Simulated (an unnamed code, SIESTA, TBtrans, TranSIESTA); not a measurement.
# Transport through 5 layers of Ag in Ta(110), on the host's in-plane sites, part 2 of 4

Which level of theory is enough for the transmission of 5 layers of Ag in Ta(110), on the host's in-plane sites? The current runs along the third cell vector; the first and last atoms are layers of the leads.

SIESTA 5.4.2, TranSIESTA 5.4.2, TBtrans 5.4.2 and the unnamed code; PBE, numerical atomic orbitals (DZP), PseudoDojo norm-conserving files converted to PSML; other levels are named step by step (the session's first sound run).

So far. Step 2 (Bulk run of the lead): SIESTA lists orbital radii in bohr. The longest on the lead's atoms, 6.78 bohr, is 3.59 Å, so two such orbitals overlap up to 7.17 Å; the nearest atoms of layers two apart are 11.85 Å apart. The projectors of the pseudopotentials let the Hamiltonian reach a little farther than the overlap. Step 3 (The junction at zero bias, case PBE, DZP): The open region is not held to a fixed charge; it ends 1.3e-4 electron over neutrality, which is small.

## 4. T(E) at 0 V, case PBE, DZP

This step: PBE, numerical atomic orbitals (DZP), PseudoDojo norm-conserving files converted to PSML; open system by non-equilibrium Green functions (TBtrans 5.4.2).

T(E) comes from the Green function of the saved Hamiltonian with both leads attached, energy by energy.

TBT.fdf

```
TS.Voltage 0 eV
%block TBT.k
  16 0 0 0.0
  0 18 0 0.0
  0 0 1 0.0
%endblock TBT.k
%block TBT.Contour.line
  from -1.02 eV to 1.02 eV
  delta 0.04 eV
  method mid-rule
%endblock TBT.Contour.line
TBT.T.Bulk true
TBT.DOS.Gf true
TBT.T.Eig 0
TBT.Elecs.Eta 0.0001 eV
%include DEV.fdf
```

Started as:

```
$ OMP_NUM_THREADS=1 mpirun -n 4 tbtrans TBT.fdf > dzp.tbt0.out
```

Numbers of over 12 decimals in the logs are rounded to 6 here.

Log:

```text
[set-up: chosen lines alone; mixer, timer, moment and ruler lines and repeats of a warning are left out throughout]
                           *  WELCOME TO TBtrans  *
reinit: Reading from file TBT.fdf
reinit: System Label: DEV
tbt: Number of transport k-points = 146
tbt: Electronic temperature (reference)             =  300.0000 K
tbt: No applied bias
tbt:           >> Electrodes <<
tbt: >> Left
tbt:   Chemical shift                               =    0.000000 eV
tbt:   Electronic temperature                       =  300.000000 K
tbt:   Electrode self-energy imaginary Eta          =  0.1000E-03 eV
tbt: >> Right
tbt:   Chemical shift                               =    0.000000 eV
tbt:   Electronic temperature                       =  300.000000 K
tbt:   Electrode self-energy imaginary Eta          =  0.1000E-03 eV
ts:              >> TBtrans contour <<
 Left principal cell is perfect!
 Right principal cell is perfect!
Region (10): [A]-device
  [ 5 -- 14 ]
  [ 1 -- 4 ]
  [ 5 -- 8 ]
  [ 15 -- 18 ]
  [ 11 -- 14 ]
Region (3): [TRI] device region
tbt: Estimated file size of DEV.TBT.nc: 9.810 MB
[...]
Currents (ensure entire Fermi function window):
Left -> Right, V [V] / I [A]:  0.00000     V /  0.00000     A
Left -> Right, V [V] / P [W]:  0.00000     V /  0.00000     W
```

This step gave:

```yaml
transmission_at_the_fermi_level: 0.3734
open_channels_of_the_lead: 1.800
conductance: 0.3755 G₀
conductance_per_area: 3.73e14 S/m²
```

One spin. The transmission by energy, zero at the Fermi level:

| energy (eV) | transmission |
| --- | --- |
| -1.000 | 0.195 |
| -0.960 | 0.195 |
| -0.880 | 0.216 |
| -0.840 | 0.212 |
| -0.800 | 0.213 |
| -0.720 | 0.247 |
| -0.680 | 0.253 |
| -0.640 | 0.258 |
| -0.560 | 0.299 |
| -0.520 | 0.318 |
| -0.440 | 0.330 |
| -0.400 | 0.343 |
| -0.360 | 0.327 |
| -0.280 | 0.363 |
| -0.240 | 0.364 |
| -0.200 | 0.361 |
| -0.120 | 0.398 |
| -0.080 | 0.400 |
| -0.040 | 0.387 |
| 0.000 | 0.373 |
| 0.040 | 0.366 |
| 0.080 | 0.356 |
| 0.120 | 0.353 |
| 0.200 | 0.333 |
| 0.240 | 0.324 |
| 0.280 | 0.311 |
| 0.360 | 0.297 |
| 0.400 | 0.283 |
| 0.440 | 0.280 |
| 0.520 | 0.287 |
| 0.560 | 0.264 |
| 0.640 | 0.228 |
| 0.680 | 0.198 |
| 0.720 | 0.182 |
| 0.800 | 0.156 |
| 0.840 | 0.145 |
| 0.880 | 0.133 |
| 0.960 | 0.127 |
| 1.000 | 0.125 |

At the mean Fermi level; k in fractions of b1, b2. Transmission by k, the first 40 of 146 rows:

| k1 | k2 | weight | t |
| --- | --- | --- | --- |
| -0.4375 | 2.00e-17 | 0.006944 | 0.9994 |
| -0.375 | -3.50e-17 | 0.006944 | 0.7925 |
| -0.3125 | 2.59e-19 | 0.006944 | 2.08e-9 |
| -0.25 | 2.07e-19 | 0.006944 | 1.16e-9 |
| -0.1875 | -1.75e-17 | 0.006944 | 0.104 |
| -0.125 | 1.04e-19 | 0.006944 | 0.3723 |
| -0.0625 | 5.19e-20 | 0.006944 | 0.9845 |
| 0 | 0 | 0.003472 | 0.3053 |
| 0.5 | -4.15e-19 | 0.003472 | 0.01866 |
| -0.4375 | 0.05556 | 0.006944 | 0.8187 |
| -0.375 | 0.05556 | 0.006944 | 0.9063 |
| -0.3125 | 0.05556 | 0.006944 | 0.8098 |
| -0.25 | 0.05556 | 0.006944 | 6.72e-11 |
| -0.1875 | 0.05556 | 0.006944 | 3.90e-4 |
| -0.125 | 0.05556 | 0.006944 | 0.08634 |
| -0.0625 | 0.05556 | 0.006944 | 0.3443 |
| 0 | 0.05556 | 0.006944 | 0.9969 |
| 0.0625 | 0.05556 | 0.006944 | 0.9425 |
| 0.125 | 0.05556 | 0.006944 | 0.58 |
| 0.1875 | 0.05556 | 0.006944 | 0.2952 |
| 0.25 | 0.05556 | 0.006944 | 0.09597 |
| 0.3125 | 0.05556 | 0.006944 | 5.71e-8 |
| 0.375 | 0.05556 | 0.006944 | 0.08622 |
| 0.4375 | 0.05556 | 0.006944 | 0.7517 |
| 0.5 | 0.05556 | 0.006944 | 0.8541 |
| -0.4375 | 0.1111 | 0.006944 | 0.1812 |
| -0.375 | 0.1111 | 0.006944 | 0.9422 |
| -0.3125 | 0.1111 | 0.006944 | 0.1462 |
| -0.25 | 0.1111 | 0.006944 | 8.49e-10 |
| -0.1875 | 0.1111 | 0.006944 | 1.81e-8 |
| -0.125 | 0.1111 | 0.006944 | 0.2827 |
| -0.0625 | 0.1111 | 0.006944 | 0.01103 |
| 0 | 0.1111 | 0.006944 | 0.1205 |
| 0.0625 | 0.1111 | 0.006944 | 0.4253 |
| 0.125 | 0.1111 | 0.006944 | 0.4413 |
| 0.1875 | 0.1111 | 0.006944 | 0.3253 |
| 0.25 | 0.1111 | 0.006944 | 0.3189 |
| 0.3125 | 0.1111 | 0.006944 | 0.2752 |
| 0.375 | 0.1111 | 0.006944 | 0.9864 |
| 0.4375 | 0.1111 | 0.006944 | 0.144 |

Mulliken DOS an atom, one spin over height of the atomic layer and energy from the Fermi level.

Ten even steps from '_' (0.04 states/eV) to '@' (0.90 states/eV), each cell a mean:
```
__..__________..__..
__..__________..__..
....__________......
..::__________::..::
::--..........--::--
--==..______..==----
--==..______..==--==
==++..______..++====
==++..______..++====
++++..______..++++++
++++....::....++****
##**..______..**####
####..........######
####..........##%%@@
%%##..______..##%%@@
####..______..##%%@@
##%%..........%%%%%%
##@@....::....@@%%%%
**##..______..######
**##..______..######
**%%::..__..::%%****
++**..______..******
```
Columns: height of the atomic layer (Å) from 10.6 to 31.4; rows upwards: energy from the Fermi level (eV) from -1 to 1.

One spin. The open channels of the lead by energy, zero at the Fermi level:

| energy (eV) | open channels of the lead |
| --- | --- |
| -1.000 | 1.39 |
| -0.960 | 1.47 |
| -0.880 | 1.47 |
| -0.840 | 1.50 |
| -0.800 | 1.50 |
| -0.720 | 1.53 |
| -0.680 | 1.52 |
| -0.640 | 1.51 |
| -0.560 | 1.39 |
| -0.520 | 1.49 |
| -0.440 | 1.63 |
| -0.400 | 1.78 |
| -0.360 | 1.80 |
| -0.280 | 2.08 |
| -0.240 | 2.05 |
| -0.200 | 1.99 |
| -0.120 | 1.91 |
| -0.080 | 1.88 |
| -0.040 | 1.85 |
| 0.000 | 1.80 |
| 0.040 | 1.72 |
| 0.080 | 1.70 |
| 0.120 | 1.63 |
| 0.200 | 1.46 |
| 0.240 | 1.41 |
| 0.280 | 1.34 |
| 0.360 | 1.26 |
| 0.400 | 1.27 |
| 0.440 | 1.19 |
| 0.520 | 1.09 |
| 0.560 | 1.09 |
| 0.640 | 0.905 |
| 0.680 | 0.822 |
| 0.720 | 0.743 |
| 0.800 | 0.632 |
| 0.840 | 0.618 |
| 0.880 | 0.590 |
| 0.960 | 0.583 |
| 1.000 | 0.597 |

One spin; device region. Density of states, device against energy, zero at the Fermi level; read off at these points:

| energy (eV) | density of states, device (states/eV) |
| --- | --- |
| -1.000 | 3.12 |
| -0.920 | 5.52 |
| -0.800 | 3.92 |
| -0.720 | 4.11 |
| -0.600 | 4.34 |
| -0.560 | 7.59 |
| -0.520 | 3.83 |
| -0.440 | 4.33 |
| -0.320 | 4.56 |
| -0.280 | 4.58 |
| -0.240 | 4.40 |
| -0.160 | 4.11 |
| -0.040 | 3.93 |
| 0.000 | 3.66 |
| 0.040 | 3.89 |
| 0.160 | 2.89 |
| 0.240 | 2.76 |
| 0.320 | 2.99 |
| 0.440 | 2.45 |
| 0.520 | 2.49 |
| 0.600 | 1.96 |
| 0.640 | 2.62 |
| 0.720 | 1.27 |
| 0.800 | 1.38 |
| 0.920 | 1.03 |
| 1.000 | 0.911 |

The conductance is 0.375 G0. By hand: With G0 = 2e²/h = 77.48 µS, G = 0.375 × 77.48 µS = 29.1 µS, a resistance of 34.4 kΩ a cell. Per area that is a resistance of 0.00268 Ω µm², or 2.12 fΩ m² once the contact resistance of the lead's 1.789 channels (thermal mean) is taken off.

## 5. The same cell by plane waves

This step: PBE, plane waves with PAW; transmission by layers (unnamed code).

Plane waves have no basis tied to the atoms, so this run checks the orbital bases from outside. It uses PAW potentials and a periodic cell whose end atoms stand for the leads. Level: PBE, plane waves with PAW; transmission by layers.

input.yaml

```yaml
crystal:
  lattice:
    - [3.32, 0.0, 0.0]
    - [1.66, 2.3475945135, 0.0]
    - [0.0, 0.0, 41.9815925117]
  atoms:
    - { symbol: Ta, position: [0.0, 0.0, 0.0279598078] }
    - { symbol: Ta, position: [0.5, 0.0, 0.0838794233] }
    - { symbol: Ta, position: [0.0, 0.0, 0.1397990389] }
    - { symbol: Ta, position: [0.5, 0.0, 0.1957186544] }
    - { symbol: Ta, position: [0.0, 0.0, 0.25163827] }
    - { symbol: Ta, position: [0.5, 0.0, 0.3075578855] }
    - { symbol: Ag, position: [0.0, 0.0, 0.3628221931] }
    - { symbol: Ag, position: [0.5, 0.0, 0.4174311927] }
    - { symbol: Ag, position: [0.0, 0.0, 0.4720401922] }
    - { symbol: Ag, position: [0.5, 0.0, 0.5266491918] }
    - { symbol: Ag, position: [0.0, 0.0, 0.5812581913] }
    - { symbol: Ta, position: [0.5, 0.0, 0.6365224989] }
    - { symbol: Ta, position: [0.0, 0.0, 0.6924421145] }
    - { symbol: Ta, position: [0.5, 0.0, 0.74836173] }
    - { symbol: Ta, position: [0.0, 0.0, 0.8042813456] }
    - { symbol: Ta, position: [0.5, 0.0, 0.8602009611] }
    - { symbol: Ta, position: [0.0, 0.0, 0.9161205767] }
    - { symbol: Ta, position: [0.5, 0.0, 0.9720401922] }
kpoints:
  mp_grid: { grid: [8, 10, 1] }
hamiltonian:
  xc: pbe
scf:
  occupations: { method: fermi_dirac, width: 0.05 }
output:
  transmission: { leads: [[0, 2]], e_range: [-1.0, 1.0], de: 0.04, kmesh: [16, 18] }
  write_potential: true
  write_density: true
  volumetric_format: npy
```

Started as:

```
$ dft run input.yaml --threads 4 --pin off --max-ram 14336MiB --backend cpu --events-out ev --progress --plain --runs-dir out
```

Log:

```text
Warning: crystal.symmetry: narrowed to the stabiliser of the k-point mesh — unitary ops 8 → 4; excluded 4 operations that carry a point of the 8×10×1 mesh (shift [0, 0, 0]) off the mesh (the run samples exactly the mesh kpoints.mp_grid names, as under crystal.symmetry.detect: false, and its converged state has the mesh's symmetry, not the crystal's; ε∞, the Born charges and the force constants of a linear response (`dielectric:` by the response, `phonons.method: dfpt`) are averaged over those of the crystal's operations that the state keeps within a tolerance, where `mesh_tensors`, `unaveraged_element` or `gamma_mean_max_change_ev_ang2` stands beside them; [rest of the remark cut]
Engine: dft, aarch64-unknown-linux-gnu
Pseudopotentials: kind: paw
Pseudopotential: Ta, paw, valence charge 13, recommended cutoff 420 eV (normal), Ta.paw
Pseudopotential: Ag, paw, valence charge 19, recommended cutoff 420 eV (normal), Ag.paw
Functional definition: PBE
  parameter kappa = 0.804
  parameter beta = 0.066725
  exchange = pbe_x(kappa = kappa, mu = beta*pi^2/3)
  correlation = pbe_c(beta = beta)
Crystal: 18 atoms, lattice volume = 327.205 Å³
Basis set: ecut = 420 eV, 6411 PW (Γ)
Bands: 159, of which v1, the nominal top of the filled ones, is band 132 counted from 1 (131 counted from 0)
Symmetry: 4 space group operations
k-points: 42 of 80
Non-local potential: Ta, projectors of the file, l = 0: 3, l = 1: 2, l = 2: 2, l = 3: 1
Non-local potential: Ag, projectors of the file, l = 0: 3, l = 1: 2, l = 2: 2, l = 3: 1
PAW form: soft (Blöchl's): semilocal exchange-correlation on the pseudo side does not see the compensation charge
PAW one-centre angular grid: Ta, 590 points (default); XC on 64 Gauss nodes
PAW one-centre angular grid: Ag, 590 points (default); XC on 64 Gauss nodes
Initial density: superposition of atomic densities (neutral atoms: chi_scale 0, normalization atom), corrected by the library's trained network
Initial wavefunctions: pseudopotential atomic-orbital guess
Functional: x = pbe(κ = 0.804, μ = 0.219515), c = pbe(β = 0.066725)
SCF iter   1: F=—  HF=-167072.007378 eV  |F-HF|=—  |Δ(HF+E_count)|=         —  Δρ=1.35e-2  dr2=1.41e2  ethr=1.77e-3  ⟨swp⟩=4.6  Hψ=20986  notcnv=0  defer=171
preconditioner: auto → Kerker (q_TF=auto, 2.632 Å⁻¹)  [metal: Δε(μ)=0.007 eV  Ē_g=5.490 eV  σ=0.050 eV  W_gap=0.04  n_scr=102 (ndim 8)  ℏωp=22.5 eV  f_vac=0.000  D(μ)=16.55/eV (n_scr^D=178)]
SCF iter   2: F=—  HF=-167071.705361 eV  |F-HF|=—  |Δ(HF+E_count)|=   3.02e-1  Δρ=7.57e-3  dr2=5.64e1  ethr=1.77e-3  ⟨swp⟩=1.1  Hψ=7698  notcnv=0  defer=181
SCF iter   3: F=—  HF=-167071.492869 eV  |F-HF|=—  |Δ(HF+E_count)|=   2.12e-1  Δρ=2.30e-3  dr2=1.39e0  ethr=1.77e-3  ⟨swp⟩=1.2  Hψ=6132  notcnv=0  defer=192
SCF iter   4: F=—  HF=-167071.472932 eV  |F-HF|=—  |Δ(HF+E_count)|=   1.99e-2  Δρ=9.43e-4  dr2=1.21e-1  ethr=5.28e-4  ⟨swp⟩=1.2  Hψ=7709  notcnv=0  defer=441
SCF iter   5: F=—  HF=-167071.471344 eV  |F-HF|=—  |Δ(HF+E_count)|=   1.59e-3  Δρ=3.18e-4  dr2=2.09e-3  ethr=4.57e-5  ⟨swp⟩=1.0  Hψ=6125  notcnv=0  defer=504
SCF iter   6: F=—  HF=-167071.471271 eV  |F-HF|=—  |Δ(HF+E_count)|=   7.37e-5  Δρ=1.09e-4  dr2=5.68e-4  ethr=7.91e-7  ⟨swp⟩=2.0  Hψ=6741  notcnv=0  defer=504
SCF iter   7: F=—  HF=-167071.471264 eV  |F-HF|=—  |Δ(HF+E_count)|=   7.03e-6  Δρ=2.88e-5  dr2=4.98e-5  ethr=2.15e-7  ⟨swp⟩=1.0  Hψ=6125  notcnv=0  defer=504
SCF iter   8: F=—  HF=-167071.471202 eV  |F-HF|=—  |Δ(HF+E_count)|=   6.19e-5  Δρ=1.01e-5  dr2=4.39e-6  ethr=1.89e-8  ⟨swp⟩=1.7  Hψ=6285  notcnv=0  defer=504
SCF iter   9: F=—  HF=-167071.471201 eV  |F-HF|=—  |Δ(HF+E_count)|=   2.42e-7  Δρ=5.77e-6  dr2=2.97e-7  ethr=1.66e-9  ⟨swp⟩=2.0  Hψ=7859  notcnv=0  defer=504
SCF iter  10: F=—  HF=-167071.471201 eV  |F-HF|=—  |Δ(HF+E_count)|=   4.00e-8  Δρ=1.31e-6  dr2=1.81e-7  ethr=3.79e-11  ⟨swp⟩=9.4  Hψ=20073  notcnv=0
SCF iter  11: F=-167071.471201 eV  HF=-167071.471201 eV  |F-HF|=1.86e-8  |Δ(HF+E_count)|=   3.09e-9  Δρ=3.57e-7  dr2=1.89e-8  ethr=3.79e-11  ⟨swp⟩=1.0  Hψ=12985  notcnv=0
SCF 1 converged in 11 iterations: F = -167071.471201 eV  dr2 = 1.89e-8
  greatest PAW one-centre occupation: 1.001 electrons in one spin orbital (limit 2), on the Ag atom at site 10 (counted from 0), in its partial waves of l = 0
transmission: 964 of 9636 steps passed
transmission: 1928 of 9636 steps passed
[...]
transmission: 9636 of 9636 steps passed
SCF converged after 11 iterations
Free energy (F): -167071.471201 eV
Harris-Foulkes:  -167071.471201 eV  (|F-HF|=1.86e-8)
Internal energy: -167071.315167 eV  (E = F + TS)
E sigma→0 (E₀):  -167071.393184 eV
Entropy (-TS):   -0.156034 eV (-8.669 meV/atom)
Fermi energy:    17.839631 eV
--- Per-component energies (eV) ---
  E_band       = -2618.742482
  E_kinetic    = 7385.505897
  E_local      = -61839.840463  (includes V_loc(G=0)·N_el)
  E_nonlocal   = 588.777934
  E_hartree    = 29296.583457
  E_xc         = -3762.152231
  E_vxc        = -3824.273165  (∫ρ·V_xc dr)
  E_paw        = -128663.364144  (= ΣΔE_a)
  E_vpaw       = -3522.042836  (= ΣTr[D̂ρ^β])
  E_aug_tail   = 0.003296  (compensation charges beyond the density's cutoff)
  E_ewald      = -10076.828914
  E_smearing   = -0.156034  (= −TS)
  E_closure    = 0.000000  (closes the sum)
  Σ components = -167071.471201   (vs F -167071.471201, Δ=0.00e0)
--- Band table (eV; the first three rows and the last of 42) ---
  k-point 0: bands = [... 128 lower, 18.0065, 18.0126, 18.1319, 18.2342, 18.2829, 18.4167, 18.4293, 18.5005, ... 23 higher]
  k-point 1: bands = [... 128 lower, 18.0331, 18.1141, 18.1950, 18.2131, 18.3147, 18.3645, 18.3758, 18.3862, ... 23 higher]
  k-point 2: bands = [... 128 lower, 18.1083, 18.1362, 18.1382, 18.2248, 18.2565, 18.3034, 18.4186, 18.4271, ... 23 higher]
  k-point 41: bands = [... 128 lower, 17.7676, 17.8065, 17.8640, 17.8922, 17.9048, 18.1282, 18.2641, 18.5265, ... 23 higher]
--- Transmission ---
  basis      : 67 plane waves across, 66 finite elements along
  points     : 146, standing for a mesh of 16 x 18
  energies   : 51 from -1.000000 to 1.000000 eV about the Fermi level, 0.040000 eV apart; the leads are filled to 0.000000 eV, and channels, transmission and decay are at 0.000000 eV
  crystal 0  : Ta2, at the sites [0, 2], period 4.6952 Å, over 30.52 Å; its Hamiltonian steps by up to 3.1 meV
    offset         : up to 0.0000 Å between an atom of the period and one for which it stands
    channels       : 1.802083e0 a spin
    conductance    : none, the energies end too early or step too widely for 300 K: set another output.transmission.e_range or a lower de, or, where they end at an eighth of basis.ecutwfc, a higher one
    slowest decay  : 0.0676 /Å at (-0.1875, 0.1111)
  junction   : crystal 0 to crystal 0, -0.70 to 36.59 Å
    transmission   : 3.686355e-1 a spin
    conductance    : none, the energies end too early or step too widely for 300 K: set another output.transmission.e_range or a lower de, or, where they end at an eighth of basis.ecutwfc, a higher one
```

It took 6 min on 4 threads; peak memory 2.2 GiB; 17 min of CPU time.

Numbers from this step:

| Item | Value |
| --- | --- |
| free energy | -167071.4712 eV |
| transmission at the Fermi level | 0.3686 |

One spin. Transmission against energy, zero at the Fermi level:

| energy (eV) | transmission |
| --- | --- |
| -1.000 | 0.190 |
| -0.920 | 0.201 |
| -0.800 | 0.209 |
| -0.720 | 0.241 |
| -0.600 | 0.258 |
| -0.520 | 0.306 |
| -0.440 | 0.323 |
| -0.320 | 0.350 |
| -0.240 | 0.355 |
| -0.160 | 0.377 |
| -0.120 | 0.394 |
| -0.040 | 0.372 |
| 0.000 | 0.369 |
| 0.040 | 0.361 |
| 0.160 | 0.338 |
| 0.240 | 0.323 |
| 0.320 | 0.308 |
| 0.440 | 0.292 |
| 0.520 | 0.284 |
| 0.600 | 0.233 |
| 0.720 | 0.171 |
| 0.800 | 0.165 |
| 0.920 | 0.120 |
| 1.000 | 0.109 |

One spin. Open channels of the lead against energy, zero at the Fermi level:

| energy (eV) | open channels of the lead |
| --- | --- |
| -1.000 | 1.39 |
| -0.960 | 1.45 |
| -0.880 | 1.46 |
| -0.840 | 1.47 |
| -0.800 | 1.50 |
| -0.720 | 1.52 |
| -0.680 | 1.55 |
| -0.640 | 1.52 |
| -0.560 | 1.42 |
| -0.520 | 1.47 |
| -0.440 | 1.61 |
| -0.400 | 1.78 |
| -0.360 | 1.81 |
| -0.280 | 2.07 |
| -0.240 | 2.02 |
| -0.200 | 1.98 |
| -0.120 | 1.90 |
| -0.080 | 1.87 |
| -0.040 | 1.84 |
| 0.000 | 1.80 |
| 0.040 | 1.69 |
| 0.080 | 1.68 |
| 0.120 | 1.61 |
| 0.200 | 1.41 |
| 0.240 | 1.40 |
| 0.280 | 1.33 |
| 0.360 | 1.25 |
| 0.400 | 1.26 |
| 0.440 | 1.19 |
| 0.520 | 1.10 |
| 0.560 | 1.04 |
| 0.640 | 0.934 |
| 0.680 | 0.851 |
| 0.720 | 0.698 |
| 0.800 | 0.611 |
| 0.840 | 0.583 |
| 0.880 | 0.569 |
| 0.960 | 0.604 |
| 1.000 | 0.597 |

The transmission at the Fermi level is 0.369.

The transmission at the Fermi level comes to 0.369.

(Continued in part 3 of 4.)

[Logs are printed without paths, hosts, clocks, repeated set-up lines and the standing remarks that a program may print on its own settings, such as how far it seeks lower states.]

[Hosts, paths, dates, database ids (printed as entryN), source tags and the programs' standing remarks are cut or masked in the printed files.]

[The hand estimate by Mott's formula is printed only where it lies within 25 % of the full integral.]
